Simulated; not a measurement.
## BP (honeycomb bilayer): band gap by G0W0 on PBEsol

Wanted: the fundamental gap of BP (honeycomb bilayer) with a many-body correction, and what it costs.

Main program and level: unnamed code; PBEsol, then G0W0 on it, plane waves, PAW.

## (1) Set-up

The cell holds 4 atoms: 2 B and 2 P. Its edges and angles: a = 3.191 Å, b = 3.191 Å, c = 30.600 Å, α = 90.0°, β = 90.0°, γ = 120.0°. Regions: layer 1 (BP-hc), 2 atoms (1 B and 1 P); layer 2 (BP-hc), 2 atoms (1 B and 1 P). Vacuum lies along c.

The structure was relaxed with PBEsol-D3(BJ). The runs that relaxed it are not among those shown. The Coulomb interaction is cut off across the vacuum.

## (2) Bands along the symmetry lines

The cheap functional maps the bands first; the places of the edges decide which points the dearer methods must see.

This step: DFT, PBEsol, plane waves, PAW; PAW set soft_1.

input.yaml reads:

```yaml
crystal:
  lattice:
    - [3.1908622523, 0.0, 0.0]
    - [-1.5954311262, 2.7633677705, 0.0]
    - [0.0, 0.0, 30.6]
  atoms:
    - { symbol: B, position: [0.3333333333, 0.6666666667, 0.4395685504] }
    - { symbol: P, position: [0.6666666667, 0.3333333333, 0.4399231352] }
    - { symbol: B, position: [0.0, 0.0, 0.5604314496] }
    - { symbol: P, position: [0.6666666667, 0.3333333333, 0.5600768648] }
  periodic: [true, true, false]
kpoints:
  mp_grid: { grid: [9, 9, 1] }
  band_path:
    path:
      - [0, 0, 0]
      - [0.5, 0, 0]
      - [0.3333333333333, 0.3333333333333, 0]
      - [0, 0, 0]
    npoints: 10
hamiltonian:
  xc: pbesol
  pseudopotentials: { kind: paw, paw: { folder: soft_1 }, xc_functional: pbe }
scf:
  occupations: { method: fermi_dirac, width: 0.02 }
  n_extra_bands: 5
output:
  eigenvalues: true
  write_density: true
  write_potential: true
  elf: true
  volumetric_format: npy
```

Launch:

```console
> dft run input.yaml --threads 4 --pin off --max-ram 17510MiB --backend cpu --events-out ev --progress --plain --runs-dir out
```

Numbers of over 12 decimals in the logs are rounded to 6 here.

Output:

```text
scf.n_extra_bands = 5 over 8 filled bands (N_el = 16.0): the run solves 13 bands
Engine: dft, x86_64-unknown-linux-gnu
Pseudopotentials: kind: paw
Pseudopotential: B, paw, valence charge 3, recommended cutoff 420 eV (normal), soft_1/B.paw
Pseudopotential: P, paw, valence charge 5, recommended cutoff 420 eV (normal), soft_1/P.paw
Functional definition: PBEsol
  exchange = pbesol_x
  correlation = pbesol_c
Crystal: 4 atoms, lattice volume = 269.816 Å³
Basis set: ecut = 420 eV, 5299 PW (Γ)
Bands: 13, of which v1, the nominal top of the filled ones, is band 8 counted from 1 (7 counted from 0)
Symmetry: 12 space group operations
Space group: P-3m1 (ITA 164), of the structure as read, at distance tolerance 6.5e-5 Å
k-points: 12 of 81
Non-local potential: B, projectors of the file, l = 0: 2, l = 1: 2, l = 2: 1
Non-local potential: P, projectors of the file, l = 0: 2, l = 1: 2, l = 2: 1
PAW form: soft (Blöchl's): semilocal exchange-correlation on the pseudo side does not see the compensation charge
PAW frozen core: B, regenerated for the run's functional, and the local potential with it (the file was generated under x = pbe(κ = 0.804, μ = 0.219515), c = pbe(β = 0.066725))
PAW frozen core: P, regenerated for the run's functional, and the local potential with it (the file was generated under x = pbe(κ = 0.804, μ = 0.219515), c = pbe(β = 0.066725))
PAW one-centre angular grid: B, 110 points (default); XC on 64 Gauss nodes
PAW one-centre angular grid: P, 110 points (default); XC on 64 Gauss nodes
Initial density: superposition of atomic densities (neutral atoms: chi_scale 0, normalization atom)
Initial wavefunctions: pseudopotential atomic-orbital guess
Functional: x = pbesol(κ = 0.804, μ = 0.123457), c = pbesol(β = 0.046)
SCF iter   1: F=—  HF=-1786.929240 eV  |F-HF|=—  |Δ(HF+E_count)|=         —  Δρ=3.92e-2  dr2=4.88e0  ethr=3.10e-3  ⟨swp⟩=14.1  Hψ=2002  notcnv=0
preconditioner: auto → LDOS  [metal: Δε(μ)=0.000 eV  Ē_g=10.769 eV  σ=0.020 eV  W_gap=0.00  n_scr=16 (ndim 8)  ℏωp=9.0 eV  f_vac=0.712  D(μ)=1.23/eV (n_scr^D=8)  β→1.0]
SCF iter   2: F=—  HF=-1785.527116 eV  |F-HF|=—  |Δ(HF+E_count)|=    1.40e0  Δρ=1.98e-2  dr2=1.25e0  ethr=3.10e-3  ⟨swp⟩=5.6  Hψ=596  notcnv=0  defer=12
preconditioner: auto → none  [insulator: Δε(μ)=0.874 eV  Ē_g=10.298 eV  σ=0.020 eV  W_gap=1.00  n_scr=16 (ndim 8)  ℏωp=9.0 eV  f_vac=0.725  D(μ)=0.00/eV (n_scr^D=0)  ε∞_Penn≈1.8  β→0.5]
SCF iter   3: F=—  HF=-1785.241134 eV  |F-HF|=—  |Δ(HF+E_count)|=   2.86e-1  Δρ=2.61e-3  dr2=2.05e-2  ethr=3.10e-3  ⟨swp⟩=3.9  Hψ=466  notcnv=0  defer=10
SCF iter   4: F=—  HF=-1785.247061 eV  |F-HF|=—  |Δ(HF+E_count)|=   5.93e-3  Δρ=1.04e-3  dr2=7.84e-3  ethr=1.28e-4  ⟨swp⟩=4.2  Hψ=407  notcnv=0  defer=10
SCF iter   5: F=—  HF=-1785.247875 eV  |F-HF|=—  |Δ(HF+E_count)|=   8.14e-4  Δρ=5.63e-4  dr2=2.69e-3  ethr=4.90e-5  ⟨swp⟩=4.2  Hψ=362  notcnv=0  defer=10
SCF iter   6: F=—  HF=-1785.247909 eV  |F-HF|=—  |Δ(HF+E_count)|=   3.47e-5  Δρ=2.41e-4  dr2=4.96e-4  ethr=1.68e-5  ⟨swp⟩=3.1  Hψ=250  notcnv=0  defer=10
SCF iter   7: F=—  HF=-1785.247998 eV  |F-HF|=—  |Δ(HF+E_count)|=   8.82e-5  Δρ=4.22e-5  dr2=3.78e-6  ethr=3.10e-6  ⟨swp⟩=3.7  Hψ=318  notcnv=0  defer=10
SCF iter   8: F=—  HF=-1785.248018 eV  |F-HF|=—  |Δ(HF+E_count)|=   2.03e-5  Δρ=1.35e-5  dr2=5.43e-7  ethr=2.36e-8  ⟨swp⟩=3.8  Hψ=347  notcnv=0  defer=10
SCF iter   9: F=—  HF=-1785.248018 eV  |F-HF|=—  |Δ(HF+E_count)|=   4.28e-7  Δρ=3.79e-6  dr2=1.33e-7  ethr=6.25e-10  ⟨swp⟩=14.1  Hψ=1199  notcnv=0
SCF iter  10: F=-1785.248018 eV  HF=-1785.248018 eV  |F-HF|=4.41e-9  |Δ(HF+E_count)|=   2.19e-8  Δρ=1.20e-6  dr2=7.61e-9  ethr=6.25e-10  ⟨swp⟩=2.8  Hψ=349  notcnv=0
SCF 1 converged in 10 iterations: F = -1785.248018 eV  dr2 = 7.61e-9
  greatest PAW one-centre occupation: 0.767 electrons in one spin orbital (limit 2), on the P atom at site 3 (counted from 0), in its partial waves of l = 0
NSCF: frozen V_eff on 31 k-points
WARN: The output density's exchange-correlation potential varies sharply where the density is thin. Do not read a vacuum level from v_tot or v_xc, or from such a field of the output density. On a cell that repeats whose density bears no net charge and no dipole along the vacuum's axis use v_es (v_loc + v_h of the components); under efield.dipole_correction with no amplitude use v_es + v_field, which holds any externa [...]
SCF converged after 10 iterations
Free energy (F): -1785.248018 eV
Harris-Foulkes:  -1785.248018 eV  (|F-HF|=4.41e-9)
Internal energy: -1785.247981 eV  (E = F + TS)
E sigma→0 (E₀):  -1785.248000 eV
Entropy (-TS):   -0.000037 eV (-0.009 meV/atom)
Fermi energy:    -4.515102 eV
--- Per-component energies (eV) ---
  E_band       = -179.981221
  E_kinetic    = 236.298145
  E_local      = -14581.505872  (includes V_loc(G=0)·N_el)
  E_nonlocal   = 81.861553
  E_hartree    = 7150.811838
  E_xc         = -208.495579
  E_vxc        = -197.555474  (∫ρ·V_xc dr)
  E_paw        = -1236.723169  (= ΣΔE_a)
  E_vpaw       = -20.707785  (= ΣTr[D̂ρ^β])
  E_aug_tail   = 0.000012  (compensation charges beyond the density's cutoff)
  E_ewald      = 6772.383478
  E_core_change = 0.121614  (= ΣΔE_core)
  E_smearing   = -0.000037  (= −TS)
  E_closure    = 0.000000  (closes the sum)
  Σ components = -1785.248018   (vs F -1785.248018, Δ=0.00e0)
--- Band table (eV; the first three rows and the last of 12) ---
  k-point 0: bands = [... 4 lower, -6.8184, -6.8184, -6.7917, -6.7917, -1.4401 (-1.4401°), -0.5602, -0.5194, -0.5194, ... 1 higher]
  k-point 1: bands = [... 4 lower, -7.7456, -7.6855, -7.1833, -7.1360, -1.2772 (-1.2772°), -0.8344 (-0.8345°), -0.7943 (-0.7943°), -0.3091, ... 1 higher]
  k-point 2: bands = [... 4 lower, -9.2214, -8.0216, -7.8913, -7.8269, -1.6060, -1.3975, -0.4642 (-0.4643°), 0.1869, ... 1 higher]
  k-point 11: bands = [... 4 lower, -11.5742, -11.5742, -5.7713, -4.6341, -4.3822, -4.3822, 1.1112, 1.1112, ... 1 higher]
  ° read free of the cell's end (the report's vacuum.weakly_bound_levels)
```

It took 1.4 s on 4 threads of Intel Xeon 6975P-C (Granite Rapids), shared host; peak memory 0.55 GiB.

The column dr2 measures how far the density is from self-consistency, as an energy; F and HF (Harris–Foulkes) agree once it is small.

This step gave:

```
filled bands                    : 8
gap                             : 0.2519 eV
valence top at                  : K
conduction bottom at            : K
least direct gap                : 0.2519 eV
cell height                     : 30.60 Å
thickness between outer atoms   : 3.698 Å
ionisation potential (top face) : 4.634 eV
electron affinity (top face)    : 4.382 eV
```

The gap is direct, at (0.333, 0.333, 0.000).

Electronic bands along the path, in eV, zero at the top of the highest nominally filled band; v1 is the highest filled band, c1 the lowest empty one:

```tsv
point	v4	v3	v2	v1	c1	c2	c3	c4
Γ	-2.18	-2.18	-2.16	-2.16	3.19	4.07	4.11	4.11
halfway	-4.37	-3.43	-3.36	-3.18	2.88	3.09	4.25	4.43
M	-4.24	-4.17	-2.11	-1.31	0.64	1.18	2.19	2.43
halfway	-5.66	-5.56	-1.78	-0.95	0.65	1.02	4.19	4.46
K	-6.94	-6.94	-1.14	0.00	0.25	0.25	5.75	5.75
halfway	-4.40	-4.34	-4.03	-2.85	3.64	4.16	4.29	4.55
Γ	-2.18	-2.18	-2.16	-2.16	3.19	4.07	4.11	4.11
```

Electrostatic potential energy in the ca plane at fractional y = 0.333, with atoms of P within 0.2 Å of it. With pseudopotentials it is smooth inside the atoms' cores, unlike the true potential.

Ten even steps from '0' (-52 eV) to '9' (0 eV), each cell a mean:
```
99999999999999999999854689999986458999999999
99999999999999999998500158999851005899999999
99999999999999999998300048999840003899999999
99999999999999999998510168999861015899999999
99999999999999999999865689999986568999999999
99999999999999999999988899999998889999999999
99999999999999999999988899999998889999999999
99999999999999999999988899999998889999999999
```
Columns run along c (16.0 Å, from fractional 0.18 to 0.70 of the cell; values clipped at the 3rd and 97th percentile), rows up along a (3.2 Å). Atoms in or near the plane, at fractional coordinates: P at (0.44, 0.67), P at (0.56, 0.67).

ELF in the ca plane at fractional y = 0.333, with atoms of P within 0.2 Å of it. It is the smooth field of the valence electrons, not physical close to the nuclei.

Ten even steps from '0' (0.00) to '9' (0.82), each cell a mean:
```
00000000000000001358999997202799999853100000
00000000000000002579942598404895249975200000
00000000000000002589810289414982018985200000
00000000000000002479953698303896359974200000
00000000000000001257999996202699999752100000
00000000000000000124788864101468887421000000
00000000000000000013566542000246665310000000
00000000000000000135789874101478987531000000
```
Columns run along c (16.0 Å, from fractional 0.18 to 0.70 of the cell), rows up along a (3.2 Å). Atoms in or near the plane, at fractional coordinates: P at (0.44, 0.67), P at (0.56, 0.67).

## (3) G0W0 on the 6×6×1 mesh

Now the one-shot GW correction: screening in the RPA, then the self-energy of the levels asked for. This step takes PAW set soft_1 files.

This step: G0W0 on PBEsol, plane waves, PAW; PAW set soft_1.

input.yaml, the sections that differ from step 2:

```yaml
kpoints:
  mp_grid: { grid: [6, 6, 1] }
scf:
  occupations: { method: fixed }
  convergence: { dr2_threshold: 1.0e-10 }
gw:
  n_empty_bands: 397
  ecut_chi: 75.0
  qp_bands: [v2, c2]
  qp_kpoints: band_edges
  screening: { model: contour_deformation }
# crystal, hamiltonian: as in step 2
# output: removed
```

Output:

```text
[...]
Crystal: 4 atoms, lattice volume = 269.816 Å³
Basis set: ecut = 420 eV, 5299 PW (Γ)
Bands: 12, of which v1, the nominal top of the filled ones, is band 8 counted from 1 (7 counted from 0)
[... 1 set-up line as in the run before ...]
[...]
k-points: 7 of 36
[...]
SCF iter   1: F=—  HF=-1786.898436 eV  |F-HF|=—  |Δ(HF+E_count)|=         —  Δρ=3.92e-2  dr2=4.89e0  ethr=3.10e-3  ⟨swp⟩=7.4  Hψ=691  notcnv=0  defer=11
[...]
SCF iter  11: F=-1785.219919 eV  HF=-1785.219919 eV  |F-HF|=4.55e-13  |Δ(HF+E_count)|=  1.03e-10  Δρ=3.46e-8  dr2=4.09e-12  ethr=1.00e-12  ⟨swp⟩=14.0  Hψ=691  notcnv=0
SCF 1 converged in 11 iterations: F = -1785.219919 eV  dr2 = 4.09e-12
[...]
NSCF: frozen V_eff on 7 k-points
G₀W₀ screening: q 1/7
[... further progress lines ...]
SCF converged after 11 iterations
Free energy (F): -1785.219919 eV
[...]
Internal energy: -1785.219919 eV  (E = F + TS)
E sigma→0 (E₀):  -1785.219919 eV
Fermi energy:    -4.627123 eV
[...]
--- Band table (eV; the first three rows and the last of 7) ---
  k-point 0: bands = [... 4 lower, -6.8240, -6.8240, -6.7974, -6.7974, -1.4422 (-1.4422°), -0.5612, -0.5222, -0.5222]
  k-point 1: bands = [... 4 lower, -8.5832, -8.3699, -7.5349, -7.4775, -1.3307 (-1.3307°), -1.1029 (-1.1029°), -0.7977, -0.0225]
  k-point 2: bands = [... 4 lower, -8.5069, -8.4347, -8.2252, -7.0856, -2.2177, -2.0605, -1.8300, -1.2484]
  k-point 6: bands = [... 4 lower, -11.5793, -11.5793, -5.7657, -4.6271, -4.3949, -4.3949, 1.1070, 1.1070]
  ° read free of the cell's end (the report's vacuum.weakly_bound_levels)
--- G₀W₀: contour deformation, 8 samples at zero and on the imaginary axis and 2 off it, 36 q-points, 397 empty bands' worth ---
  eigenvalues of the whole cell's RPA ε∞ on this k-mesh (on a slab, of 1 + 4πα/V) = 1.1703, 166.6009, 166.6009; static W/v taken at q = 0 is 0.139150
  gw.qp_kpoints: band_edges: 4 of 7 stored k-points solved, in 1 pass; an edge of the gap read off the rows below is read off those points alone
    valence top: of the k-points left out ik 5 came nearest to being solved in a further pass, in band 8 (counted from 1, as in the quasiparticle table): it holds the edge there only if its correction is more favourable than any solved in that band by at least 1.345 eV; those differ by 0.098 eV
    conduction bottom: of the k-points left out ik 5 came nearest to being solved in a further pass, in band 9 (counted from 1, as in the quasiparticle table): it holds the edge there only if its correction is more favourable than any solved in that band by at least 0.671 eV; those differ by 0.420 eV
  `?` marks the rows in doubt; gw_qp.tsv's column doubts and the gw_qp event give each row's grounds
    ik  band        ε_KS         Σx   Σc(E_QP)       V_xc       Z   E_QP_lin       E_QP  E_QP is
     0     7     -6.7974   -17.8026     2.5177   -15.1691  0.5850    -6.9162    -6.9132  root ?
     0     8     -6.7974   -17.8026     2.5177   -15.1691  0.5850    -6.9162    -6.9132  root ?
     0     9     -1.4422    -2.7056    -3.2484    -5.8246  0.6411    -1.5674    -1.5716  root
     0    10     -0.5612    -1.0487    -2.1627    -2.9406  0.6640    -0.7953    -0.8319  root
     1     7     -7.5349   -17.7713     2.7498   -14.8942  0.5689    -7.6666    -7.6622  root ?
     1     8     -7.4775   -17.8095     2.7236   -14.9560  0.5770    -7.6113    -7.6074  root ?
     1     9     -1.3307    -6.8204    -4.6978   -11.8088  0.5973    -1.0161    -1.0401  root ?
     1    10     -1.1029    -7.6756    -5.0071   -13.0244  0.5691    -0.7322    -0.7612  root ?
     3     7     -6.7396   -13.7895     1.7625   -11.9090  0.6919    -6.8387    -6.8576  root ?
     3     8     -5.9496   -13.2055     1.1266   -12.0071  0.5919    -6.0220    -6.0213  root ?
     3     9     -3.9982    -7.7400    -3.4065   -11.2121  0.6051    -3.9319    -3.9326  root
     3    10     -3.4637    -7.2035    -3.9476   -11.2500  0.5619    -3.3628    -3.3648  root ?
     6     7     -5.7657   -13.5810     1.0399   -12.4173  0.5541    -5.8925    -5.8895  root ?
     6     8     -4.6271   -13.7432     0.4654   -13.2460  0.6024    -4.6590    -4.6589  root
     6     9     -4.3949    -7.5789    -3.3739   -11.0494  0.5891    -4.2964    -4.2984  root ?
     6    10     -4.3949    -7.5789    -3.3739   -11.0494  0.5891    -4.2964    -4.2984  root ?
```

Wall time 25 s (4 threads); peak memory 2.1 GiB; 97 s of CPU time.

This step gave:

```
bands summed                                 : 405
plane waves in the screening matrix          : 379
q-points in the mesh                         : 36
G0W0 gap on the mesh                         : 0.3606 eV
k of the valence top                         : 0.3333, 0.3333, 0
k of the conduction bottom                   : 0.3333, 0.3333, 0
starting gap on the mesh                     : 0.2322 eV
Z at the valence top                         : 0.6024
Z at the conduction bottom                   : 0.5891
least direct G0W0 gap on the computed points : 0.3606 eV
```

The gap on the mesh goes from 0.23 eV to 0.36 eV, a correction of +0.13 eV. The program marks an edge row as in doubt. Between the two edge states, bare exchange in place of the xc potential would open the gap by 3.97 eV, and correlation takes back 3.84 eV.

Limits: finite bands, cutoff and mesh; coarse mesh for a sheet. v1 is the top filled band, c1 the lowest empty one. The levels before and after the correction (eV, zero at the valence-band top of each column):

```tsv
	conduction bottom	valence top
Kohn-Sham	0.23	0.00
G0W0	0.36	0.00
```

```tsv
	level	occupation	energy (eV)
Kohn-Sham	(0.333 0.333 0) v2	2	-1.139
Kohn-Sham	(0.333 0.333 0) v1	2	0.000
Kohn-Sham	(0.333 0.333 0) c1-c2	0	0.232
G0W0	(0.333 0.333 0) v2	2	-1.231
G0W0	(0.333 0.333 0) v1	2	0.000
G0W0	(0.333 0.333 0) c1-c2	0	0.361
```

How the two edges are built up, in eV (the quasiparticle level is the starting level plus Σx plus Σc less Vxc):

```tsv
run	edge	start	Σx	Σc	Vxc	Z	QP
G0W0	valence top	-4.63	-13.74	0.47	-13.25	0.60	-4.66
G0W0	conduction bottom	-4.39	-7.58	-3.37	-11.05	0.59	-4.30
```

## (4) Results

| Item | Value |
| --- | --- |
| PBEsol gap | 0.25 eV, direct |
| G0W0 gap on the mesh | 0.36 eV, from k = (0.333, 0.333, 0.000) to k = (0.333, 0.333, 0.000) |
| GW settings | 6×6×1 mesh, 397 empty bands, screening to 75 eV, PAW set soft_1 files |
| known limits | not at the basis limit; coarse mesh for a sheet |

**Reading.** The correction moves the gap on the mesh from 0.23 eV to 0.36 eV (+0.13 eV): the valence edge shifts by −0.03 eV and the conduction edge by +0.10 eV on the run's own scale; in a sheet such absolute shifts are far from their band limit. Z is 0.60 and 0.59 at the edges, low enough that weight is lost to satellites. The GW step took 25 s, about 18 times the 1.4 s of the PBEsol step. Bands and cutoff are finite, so the gap is not at the basis limit. The miss can reach some tenths of an eV and take either sign; the mesh is an error of its own. The mesh in the plane is coarse for a sheet; gap and any exciton binding can still move on denser ones. The program marks a band-edge row as in doubt, so the gap is less sure than its digits.

[Paths, hosts, dates, memory and timing lines, banners, echoed tables and standing remarks are left out of the program output.]

[Logs are printed without paths, hosts, clocks, repeated set-up lines and the standing remarks that a program may print on its own settings, such as how far it seeks lower states.]

[Runs of the session that timed out or met a known fault of the program may be left out.]

[Cells called generated may have been cut or substituted from an entry of the Crystallography Open Database or the Materials Project.]

[Hosts, paths, dates, database ids (printed as entryN), source tags and the programs' standing remarks are cut or masked in the printed files.]
